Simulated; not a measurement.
# Grüneisen parameters and expansion of SnTe (Fm-3m), part 2 of 4

Which modes of SnTe drive its thermal expansion?

DFT PBEsol, scalar-relativistic, plane waves, PAW; PAW set soft_1.

So far. Step 2 (Probe on a coarse mesh): The start is under -0.33 GPa at this level and looks like an insulator or semiconductor on this mesh.

The database entry behind the starting cell differs from later determinations by our own check (about 0.3 % short), so it need not match the best structure at ambient conditions.

In doubt: the program warns that the response may not be converged on this k-mesh (step 5), which bears on dielectric and field responses.

**4. Relaxing to small residual forces and stress**

The thresholds are tightened for a last relaxation ahead of the phonons, and where mesh or smearing change with them the cell follows.

Contents of input.yaml:

```yaml
crystal:
  lattice:
    - [0.0, 3.1441310458, 3.1441310458]
    - [3.1441310458, 0.0, 3.1441310458]
    - [3.1441310458, 3.1441310458, 0.0]
  atoms:
    - { symbol: Sn, position: [0.0, 0.0, 0.0] }
    - { symbol: Te, position: [0.5, 0.5, 0.5] }
kpoints:
  mp_grid: { grid: [12, 12, 12] }
hamiltonian:
  xc: pbesol
  pseudopotentials: { kind: paw, paw: { folder: soft_1 }, xc_functional: pbe }
scf:
  occupations: { method: gaussian, width: 0.01 }
  lower_state_search: "off"
output:
  forces: true
  stress: true
  eigenvalues: true
  write_density: true
  write_potential: true
  elf: true
  volumetric_format: npy
relax:
  adjacent_minimum: "off"
  f_tol: 0.001
  max_steps: 60
  cell: { stress_tol: 0.01 }
```

On the command line:

```bash
> dft run input.yaml --threads 8 --pin off --max-ram 16384MiB --backend cpu --events-out ev --progress --plain --runs-dir out
```

Numbers of over 12 decimals in the logs are rounded to 6 here.

The program printed:

```text
[...]
Crystal: 2 atoms, lattice volume = 62.163 Å³
Basis set: ecut = 420 eV, 1243 PW (Γ), exchange–correlation on 60×60×60 points (8 copies of the dense FFT grid, shifted against one another)
Bands: 19, of which v1, the nominal top of the filled ones, is band 15 counted from 1 (14 counted from 0)
Symmetry: 48 space group operations
[...]
k-points: 72 of 1728
[...]
SCF iter   1: F=—  HF=-12852.013093 eV  |F-HF|=—  |Δ(HF+E_count)|=         —  Δρ=1.07e-2  dr2=7.04e-2  ethr=3.10e-3  ⟨swp⟩=7.7  Hψ=7926  notcnv=0
[...]
SCF iter   6: F=-12852.007747 eV  HF=-12852.007747 eV  |F-HF|=4.42e-9  |Δ(HF+E_count)|=   3.63e-7  Δρ=5.93e-6  dr2=1.37e-8  ethr=3.33e-10  ⟨swp⟩=10.7  Hψ=10490  notcnv=0
SCF 1 converged in 6 iterations: F = -12852.007747 eV  dr2 = 1.37e-8
[...]
relax step   1: F+E_penalty+E_count = -12852.00774725 eV  Δ(F+E_penalty+E_count) = +0.000e0 eV  max|allowed force component| = 1.433e-29 eV/Å  Δτ_max = 0.0000 Å  P = +0.006 GPa  Ω = 62.163 Å³  (6 SCF iters, dr2 threshold 1.00e-7 eV, accepted)
[...]
SCF iter   9: F=-12852.007747 eV  HF=-12852.007747 eV  |F-HF|=5.46e-12  |Δ(HF+E_count)|=  1.82e-12  Δρ=2.65e-11  dr2=5.97e-19  ethr=1.00e-12  ⟨swp⟩=2.0  Hψ=3512  notcnv=0
SCF 2 converged in 9 iterations: F = -12852.007747 eV  dr2 = 5.97e-19
relax step   2: F+E_penalty+E_count = -12852.00774726 eV  Δ(F+E_penalty+E_count) = -7.334e-9 eV  max|allowed force component| = 2.150e-29 eV/Å  Δτ_max = 0.0000 Å  P = +0.006 GPa  Ω = 62.163 Å³  stress off target by 6.33e-3 GPa  SCF on the basis re-selected at this cell (its energy is not comparable with the rows above)  (9 SCF iters)
basis re-selected at this cell: Δ(F+E_penalty+E_count) = -7.334e-9 eV, ΔP = -0.000 GPa vs the last step (what re-selecting the basis moved, of the pressure what is left beyond the Pulay correction that the steps carried, after the strain that the cell walked since its last selection, with what the two solves' SCF thresholds leave and, on support functions, any second-order correction that the steps lacked; it is no m [...]
SCF converged after 9 iterations
Free energy (F): -12852.007747 eV
[...]
Internal energy: -12852.007747 eV  (E = F + TS)
E sigma→0 (E₀):  -12852.007747 eV
Fermi energy:    9.673012 eV
[...]
--- Stress (GPa, compression-positive) ---
        0.006331      -0.000000       0.000000
        0.000000       0.006331      -0.000000
       -0.000000       0.000000       0.006331
  P = ⅓ Tr σ = 0.0063 GPa (0.063 kbar)
--- Band table (eV; the first three rows and the last of 72) ---
  k-point 0: bands = [... 11 lower, 4.9532, 7.4980, 7.4980, 7.4980, 12.9951, 12.9951, 12.9951, 14.3751]
  k-point 1: bands = [... 11 lower, 4.5966, 7.5075, 7.5075, 7.7574, 12.6491, 12.6491, 12.6595, 14.3046]
  k-point 2: bands = [... 11 lower, 3.8203, 7.5401, 7.5401, 8.2469, 11.9401, 11.9401, 11.9717, 14.3353]
  k-point 71: bands = [... 11 lower, 2.2395, 4.7645, 4.7645, 8.8331, 10.4732, 14.2282, 14.2282, 15.7201]
--- Relaxed structure (1 steps of the walk, 1 accepted, 1 SCFs on fresh bases) ---
[...]
cell:  # Å, volume = 62.1630 Å³
    - [0.0, 3.1441310458, 3.1441310458]
    - [3.1441310458, 0.0, 3.1441310458]
    - [3.1441310458, 3.1441310458, 0.0]
  atoms:
    - { symbol: Sn, position: [0.0, 0.0, 0.0] }
    - { symbol: Te, position: [0.5, 0.5, 0.5] }
```

Run time: 1.9 s. Hardware: 8 threads of Arm Neoverse V2, shared host; peak memory 0.45 GiB; 12 s of CPU time.

Little changed from the start: no atom moved by 0.005 Å and no cell edge by 0.1 %.

Numbers from this step:

| Item | Value |
| --- | --- |
| pressure | 0.006331 GPa |
| gap on the k-mesh | 0.1605 eV |

Valence density in the ac plane of the conventional cell at fractional y = 0.000, with atoms of Sn and Te within 0.2 Å of it. It is the smooth field of the valence electrons, not physical close to the nuclei.

Ten even steps from '0' (0 e/Å³) to '9' (16 e/Å³), each cell a mean:
```
52000003751000014
10000000210000001
00000000000000000
00000000000000000
00000000000000000
00000000000000000
10000000110000001
73000002541000015
94000003751000027
41000001320000003
00000000000000000
00000000000000000
00000000000000000
00000000000000000
00000000000000000
31000001430000002
63000004971000015
```
Columns run along a (6.3 Å), rows up along c (6.3 Å), edges of the conventional cell, whose origin can differ from the input's. Atoms in or near the plane, at fractional coordinates: Sn at (0.00, 0.00), Sn at (0.50, 0.50), Te at (0.50, 0.00), Te at (0.00, 0.50).

ELF in the ac plane of the conventional cell at fractional y = 0.000, with atoms of Sn and Te within 0.2 Å of it. It is the smooth field of the valence electrons, not physical close to the nuclei.

Ten even steps from '0' (0.00) to '9' (0.60), each cell a mean:
```
01457973015996530
24556986457975543
55433799899853455
65421368998521356
98631245665312579
99973345555435899
46995554335558975
13797541003569951
02797541003569840
24896552114558963
78984455445446987
99852245555323799
77421246775311367
55422589999732355
45544898779964454
13557984236985541
01457972014996520
```
Columns run along a (6.3 Å), rows up along c (6.3 Å), edges of the conventional cell, whose origin can differ from the input's. Atoms in or near the plane, at fractional coordinates: Sn at (0.00, 0.00), Sn at (0.50, 0.50), Te at (0.50, 0.00), Te at (0.00, 0.50).

Electrostatic potential energy in the ac plane of the conventional cell at fractional y = 0.000, with atoms of Sn and Te within 0.2 Å of it. With pseudopotentials it is smooth inside the atoms' cores, unlike the true potential.

Values in eV, 9 rows by 16 columns, each cell a mean:
```
  0 -14  -7   8   9   1 -18  -7  -1 -17  -8   8   9   1 -16  -5
 -2   3   8  11  12  10   6  -1  -2   3   9  12  12  10   6   0
  5   7  10  12  12  11   8   6   5   7  10  12  12  11   9   6
-11 -16  -2   9  10   4 -11 -12  -9 -14  -2   9  10   4 -13 -14
 18 -10 -14   6   8  -2 -17  10  17  -8 -12   6   8  -3 -20  11
-15 -12   2  10  11   6  -6 -12 -12 -10   2  10  11   7  -6 -14
  7   9  11  12  12  11  10   8   7   9  11  12  12  12  10   8
 -8  -3   6  10  11   9   1  -8 -10  -4   6  11  11   8   1  -7
 10 -11 -10   7   9  -1 -20   3  10 -13 -12   7   9  -1 -17   3
```
Columns run along a (6.3 Å; values clipped at the 3rd and 97th percentile), rows up along c (6.3 Å), edges of the conventional cell, whose origin can differ from the input's. Atoms in or near the plane, at fractional coordinates: Sn at (0.00, 0.00), Sn at (0.50, 0.50), Te at (0.50, 0.00), Te at (0.00, 0.50).

The residual pressure is 0.0063 GPa, small enough for phonons.

**5. Phonons, occupations Gaussian, smearing width 0.01 eV**

Phonons at this volume give one point of F(V, T); meshes stay fixed along the series.

input.yaml, the sections that differ from step 4:

```yaml
output:
  eigenvalues: true
phonons:
  method: dfpt
  qmesh: [4, 4, 4]
  temperatures: { t_max: 1000, t_step: 50 }
  qpath:
    path:
      - [[0.0, 0.0, 0.0], [0.5, 0.0, 0.5], [0.625, 0.25, 0.625]]
      - [[0.375, 0.375, 0.75], [0.0, 0.0, 0.0], [0.5, 0.5, 0.5], [0.5, 0.25, 0.75], [0.5, 0.0, 0.5]]
    npoints: 10
# crystal, kpoints, hamiltonian, scf: as in step 4
# relax: removed
```

The program printed:

```text
[...]
Crystal: 2 atoms, lattice volume = 62.163 Å³
Basis set: ecut = 420 eV, 1243 PW (Γ), exchange–correlation on 60×60×60 points (8 copies of the dense FFT grid, shifted against one another)
Bands: 19, of which v1, the nominal top of the filled ones, is band 15 counted from 1 (14 counted from 0)
Symmetry: 48 space group operations
k-points: 72 of 1728
[...]
SCF iter   1: F=—  HF=-12852.013093 eV  |F-HF|=—  |Δ(HF+E_count)|=         —  Δρ=1.07e-2  dr2=7.04e-2  ethr=3.10e-3  ⟨swp⟩=7.7  Hψ=7926  notcnv=0
[...]
SCF iter   8: F=-12852.007747 eV  HF=-12852.007747 eV  |F-HF|=7.28e-12  |Δ(HF+E_count)|=  2.87e-10  Δρ=1.52e-7  dr2=9.33e-12  ethr=1.00e-12  ⟨swp⟩=5.6  Hψ=8129  notcnv=0
SCF 1 converged in 8 iterations: F = -12852.007747 eV  dr2 = 9.33e-12
[...]
SCF iter   8: F=-12852.007747 eV  HF=-12852.007747 eV  |F-HF|=1.82e-12  |Δ(HF+E_count)|=  3.64e-12  Δρ=2.93e-9  dr2=3.94e-15  ethr=1.00e-12  ⟨swp⟩=1.1  Hψ=3125  notcnv=0
SCF 2 converged in 8 iterations: F = -12852.007747 eV  dr2 = 3.94e-15
k-points: 163 of 1728 (irreducible under 8 space group operations, time reversal used)
[...]
SCF iter   3: F=-12852.007747 eV  HF=-12852.007747 eV  |F-HF|=2.36e-11  |Δ(HF+E_count)|=  5.09e-11  Δρ=2.25e-7  dr2=2.84e-11  ethr=1.00e-12  ⟨swp⟩=6.0  Hψ=15421  notcnv=0
SCF 3 converged in 3 iterations: F = -12852.007747 eV  dr2 = 2.84e-11
NSCF: frozen V_eff on 163 k-points
[...]
DFPT response loops at Γ: preconditioner auto → Resta (q_TF=auto, 2.416 Å⁻¹)  ε∞=19.3 (no band partly filled); β = 1.00, the filter's whole step (`scf.mixing.beta` (0.50) is not read by the response loops at its default; to damp them type it under 1.00, their step now; it binds the ground state too); Broyden in place of MSR1
k-points: 349 of 4096 (irreducible under 8 space group operations, time reversal used)
[...]
SCF iter   5: F=-12852.007631 eV  HF=-12852.007631 eV  |F-HF|=1.09e-11  |Δ(HF+E_count)|=  3.73e-10  Δρ=3.05e-7  dr2=3.67e-11  ethr=1.00e-12  ⟨swp⟩=6.9  Hψ=40765  notcnv=0
SCF 4 converged in 5 iterations: F = -12852.007631 eV  dr2 = 3.67e-11
[...]
WARN: field response: the 16×16×16 k-mesh looks too coarse for the field response at k = (0.0000, 0.0000, -0.5000), direct gap 0.161 eV: take ε∞, Z* and everything formed from them as unconverged in the mesh. The response there varies over an interband length of 25.09 Å as this mesh's differences read it, which a coarse mesh reads short; the mesh's real-space period, 71.1 Å, is under 14 times that, 351.3 Å: inside a basis, on 16×16×16 points, no mesh in reach settles the response, and the basis was left for a k-mesh; the unit cell's calculation goes to no denser one, since its bounds end there (phonons.dielectric has them); [rest of the remark cut]
[...]
WARN: eigensolver did not converge in 4 slots of this pass, the one above among them; of largest residual over every band (k=32): 1 band(s) unlocked (lowest unlocked band 18, counted from 0; max residual 1.05e-5 eV among the unlocked bands, 1.05e-5 eV over every band); of lowest unlocked band (k=6): band 18
[...]
SCF converged after 8 iterations
Free energy (F): -12852.007747 eV
[...]
Internal energy: -12852.007747 eV  (E = F + TS)
E sigma→0 (E₀):  -12852.007747 eV
Fermi energy:    9.673012 eV
[...]
--- Band table (eV; the first three rows and the last of 72) ---
  k-point 0: bands = [... 11 lower, 4.9532, 7.4980, 7.4980, 7.4980, 12.9951, 12.9951, 12.9951, 14.3751]
  k-point 1: bands = [... 11 lower, 4.5966, 7.5075, 7.5075, 7.7574, 12.6491, 12.6491, 12.6595, 14.3046]
  k-point 2: bands = [... 11 lower, 3.8203, 7.5401, 7.5401, 8.2469, 11.9401, 11.9401, 11.9717, 14.3353]
  k-point 71: bands = [... 11 lower, 2.2395, 4.7645, 4.7645, 8.8331, 10.4732, 14.2282, 14.2282, 15.7201]
--- Phonons (Γ-DFPT): 2 representative perturbations + reference (Σ response iterations 6) ---
  ASR residual: 1.594e-4 → 0.000e0 eV/Å²; symmetrization residual: 1.305e-6 eV/Å²
  ASR residual per site (eV/Å²): 6.13e-5 1.59e-4
  Γ frequencies (cm⁻¹): 0.00 0.00 0.00 27.41 27.41 27.41
  Unit cell's response to a homogeneous field, on a k mesh of 16×16×16: 1 representative field direction (Σ response iterations 10)
  ε∞ (high-frequency dielectric tensor):
       93.699346    -0.000000     0.000000
        0.000000    93.699346    -0.000000
        0.000000     0.000000    93.699346
  ε⁰ (static dielectric tensor): not given — the deck does not say what the cell's rigid motions are, and on a molecule in a box or a wire the rigid rotations would enter the sum over the modes at Γ. For a crystal or a slab, whose only rigid motions are the translations, set phonons.rigid_motions: translations.
  Born effective charges Z* (e; rows j = field, columns β = displacement):
    site 0:
         8.26949    0.00000   -0.00000
        -0.00000    8.26949    0.00000
         0.00000   -0.00000    8.26949
    site 1:
        -8.26949   -0.00000    0.00000
         0.00000   -8.26949   -0.00000
        -0.00000    0.00000   -8.26949
  Z* charge neutrality: 1.558e-5 e pre-enforcement
  k-mesh period / interband length: 71.1 Å / 25.09 Å = 2.84 at k = (0.0000, 0.0000, -0.5000), direct gap 0.161 eV — UNDER 14: by this measure the k-mesh is too coarse for the response
  optical modes at Γ without the LO–TO term, one row a degenerate level:
      ω (cm⁻¹)  modes    IR ((D/Å)²/amu)
         27.41      3            76.9635
  optical modes at Γ + LO–TO along q̂ = [1.0000, 0.0000, 0.0000]:
      ω (cm⁻¹)  modes    IR ((D/Å)²/amu)
         27.41      2            51.3090
        100.72      1            25.6545
  optical modes at Γ + LO–TO along q̂ = [0.0000, 1.0000, 0.0000]:
      ω (cm⁻¹)  modes    IR ((D/Å)²/amu)
         27.41      2            51.3090
        100.72      1            25.6545
  optical modes at Γ + LO–TO along q̂ = [0.0000, 0.0000, 1.0000]:
      ω (cm⁻¹)  modes    IR ((D/Å)²/amu)
         27.41      2            51.3090
        100.72      1            25.6545
--- Phonons (arbitrary-q DFPT): 8 irreducible q on the 4×4×4 mesh ---
  q = [0.0000, 0.0000, 0.0000] (star 1, of the zone-centre solve; hermiticity 1.54e-5, symmetrization 1.28e-10): -0.00 0.00 0.00 27.41 27.41 27.41
  q = [0.0000, 0.0000, 0.2500] (star 8, 2 solved perturbations on 936 of 1728 k-point pairs; hermiticity 8.10e-6, symmetrization 3.16e-12): 49.49 49.49 65.81 99.11 99.11 132.97
[...]
q = [0.0000, 0.2500, 0.2500] (star 6, 4 solved perturbations in 1608 linear systems a pass and spin channel, the states on 510 of 1728 k-point pairs; hermiticity 1.02e-5, symmetrization 1.82e-12): 29.07 29.07 73.32 73.32 89.84 104.62
[...]
sum rule: each row above includes the acoustic sum rule's correction from the zone centre's row sums; it moved no ω² by more than (0.58 cm⁻¹)²
  mesh force constants: q→R imaginary residual 2.03e-18; ASR residual 1.594e-4 → 0.000e0 eV/Å²; symmetrization residual 1.776e-15 eV/Å²
  interpolated dispersion: 63 rows × 6 modes
  density of states and harmonic sums: on the 20×20×20 q-mesh, interpolated from the force constants of a 4×4×4 supercell (with the dipole–dipole term)
  largest difference from the sums on the solved wave vectors: F 9.05e-3 eV, S 1.31e-5 and C_V 4.00e-6 eV/K
  zero-point energy: 0.029575 eV/cell   skipped modes (ω ≤ 0): 3   left out of the sums: 6.25e-5 of the cell's modes: C_V's classical limit lies that fraction below 3 k_B per atom; for a crystal, a wire or a layer, F and S can be off by more, and a phonons.interpolated_qmesh denser along its periods is the remedy for the sampling
```

Elapsed: 4 min, on 8 threads; peak memory 4.5 GiB.

This step gave:

| Item | Value |
| --- | --- |
| Γ frequencies | 0, 0, 0, 27.41, 27.41, 27.41 cm⁻¹ (negative: imaginary) |
| lowest frequency on the path | 0 cm⁻¹ |
| zero-point energy | 0.02958 eV/cell |
| point group | m-3m |
| highest frequency | 136.2 cm⁻¹ |
| Debye temperature from the second moment | 155 K |

LO-TO term included. The phonon branches at the labelled points (cm⁻¹):

```tsv
point	branch 1	branch 2	branch 3	branch 4	branch 5	branch 6
Γ	0	0	0	27	27	101
halfway	29	29	73	73	90	105
X	33	33	45	78	78	79
halfway	39	46	48	80	83	91
U	51	52	66	79	92	112
jump to K	51	52	66	79	92	112
halfway	35	65	82	86	101	126
Γ	0	0	0	27	27	101
halfway	50	50	66	99	99	133
L	79	79	100	100	107	123
halfway	58	63	85	94	104	117
W	44	44	82	82	90	99
halfway	40	48	58	80	83	98
X	33	33	45	78	78	79
```

The phonon branches as a text plot (rows in cm⁻¹):

```
    133 |                                   ****
    128 |                       **         *    *
    122 |   *                     **             *****
    116 |  * **            **  *    *     *           *
    111 |                **  **          *             *
    105 | *    *             **      *  *    ************   *
     99 |*      **      *    *****    **    *    ****   **** *
     94 |              *  ***  *               *   ***** *    *
     88 |      ** **    **      *          *         *  * **
     82 |           * ***    *******          *       ***********
     77 |    **   *****  ******              *  *****          **
     71 |    *****          *  * ***      *    *    **      *
     65 |   *             *     *   *       * *      **      *
     60 |   *            * *        *        *        **
     54 |  *      **    ****     ***     * *           **
     48 |           *  **** *               *           ** *****
     43 |  *         ** *    **   ** *    **             *****  *
     37 | *      **** **       **   **  *                     ***
     31 |      **    *           ****    **                     *
     26 |*  ***                       **
     20 | **                        **   *
     14 |                            *  *
      9 | *
      3 |*                            **
         Γ           X  U|K            Γ         L        W     X
```

Tetrahedra on 20 20 20, mean over bins of 2 cm⁻¹. The phonon density of states by wavenumber; read off at these points:

```tsv
wavenumber (cm⁻¹)	phonon density of states (1/cm⁻¹/cell)
1.0	0
7.0	1.1e-4
13.0	7.6e-4
21.0	0.00277
27.0	0.00861
33.0	0.0176
39.0	0.0421
47.0	0.0766
49.0	0.0856
53.0	0.0638
59.0	0.0483
65.0	0.0464
73.0	0.0558
79.0	0.0843
81.0	0.119
85.0	0.102
91.0	0.0807
99.0	0.105
101.0	0.118
105.0	0.0665
111.0	0.0322
113.0	0.0384
117.0	0.0371
125.0	0.0305
131.0	0.0102
137.0	0
```

Harmonic. Thermo, by row:

```tsv
T (K)	F_vib (meV/atom)	S (J/mol-atom/K)	C_V (J/mol-atom/K)
0	14.79	0	0
50	12.86	10.83	16.34
100	3.48	24.49	22.21
150	-11.77	33.83	23.67
200	-31.17	40.72	24.21
250	-53.73	46.15	24.47
300	-78.84	50.63	24.61
350	-106.1	54.43	24.7
400	-135.2	57.73	24.76
450	-165.8	60.65	24.8
500	-198	63.26	24.82
550	-231.4	65.63	24.84
600	-266	67.79	24.86
650	-301.6	69.78	24.87
700	-338.3	71.63	24.88
750	-375.8	73.34	24.89
800	-414.2	74.95	24.89
850	-453.5	76.46	24.9
900	-493.5	77.88	24.91
950	-534.2	79.23	24.91
1000	-575.6	80.51	24.91
```

The modes has structure finer than the step of the table below, so its rows give means over 5 cm⁻¹, whole bins alone (the curve runs from -10 to 150 cm⁻¹). Peaks (cm⁻¹: height): Sn 49.5: 0.0570, 80.8: 0.0393, 115.0: 0.0254; Te 81.8: 0.0678, 99.9: 0.0885.

Phonopy on the run's constants, 15x15x15 mesh, Gaussian sigma 2.0 cm⁻¹. The modes by wavenumber; means over each step; values in 1/cm⁻¹/cell:

```tsv
wavenumber (cm⁻¹)	Sn	Te
-5	8.3e-6	8.7e-6
0	6.6e-5	7.0e-5
5	1.0e-5	9.8e-6
10	1.5e-4	9.9e-5
15	8.4e-4	5.6e-4
20	0.00154	1.0e-3
25	0.00445	0.00257
30	0.00845	0.00477
35	0.0168	0.00894
40	0.0306	0.0159
45	0.0459	0.0216
50	0.0541	0.0217
55	0.0404	0.0170
60	0.0333	0.0153
65	0.0311	0.0148
70	0.0333	0.0162
75	0.0375	0.0289
80	0.0390	0.0582
85	0.0359	0.0626
90	0.0272	0.0555
95	0.0226	0.0679
100	0.0205	0.0840
105	0.0186	0.0503
110	0.0195	0.0137
115	0.0243	0.0118
120	0.0233	0.0107
125	0.0188	0.00898
130	0.00875	0.00517
135	0.00269	0.00168
140	1.5e-4	9.4e-5
145	0	0
```

Born charge (rows field, columns displacement) (e), principal values of the symmetric part by kind of site:

```tsv
atom	atoms with these values	low	middle	high	mean
Sn1	1	8.27	8.27	8.27	8.27
Te2	1	-8.27	-8.27	-8.27	-8.27
```

In full for Sn1:

```
8.27 0.00 0.00
0.00 8.27 0.00
0.00 0.00 8.27
```

ε∞:

```
93.70  0.00  0.00
 0.00 93.70  0.00
 0.00  0.00 93.70
```

No LO-TO term. Modes at Γ, with each element's share of the kinetic energy:

```tsv
mode	frequency (cm⁻¹)	symmetry	Sn %	Te %
1	0.0	T1u	48	52
2	0.0	T1u	48	52
3	0.0	T1u	48	52
4	27.4	T1u	52	48
5	27.4	T1u	52	48
6	27.4	T1u	52	48
```

Displacements in mode 4 (27.4 cm⁻¹), the largest set to 1:
```
Sn1 -0.23 -0.22  1.00
Te2  0.21  0.21 -0.93
```

No mode is imaginary beyond numerical noise at the solved wavevectors.

(Continued in part 3 of 4.)

[Logs are printed without paths, hosts, clocks, repeated set-up lines and the standing remarks that a program may print on its own settings, such as how far it seeks lower states.]

[Hosts, paths, dates, database ids (printed as entryN), source tags and the programs' standing remarks are cut or masked in the printed files.]

[A step with changed settings may run another functional than the one named; its input shows which.]

[Of the runs on displaced cells, only some may be shown.]
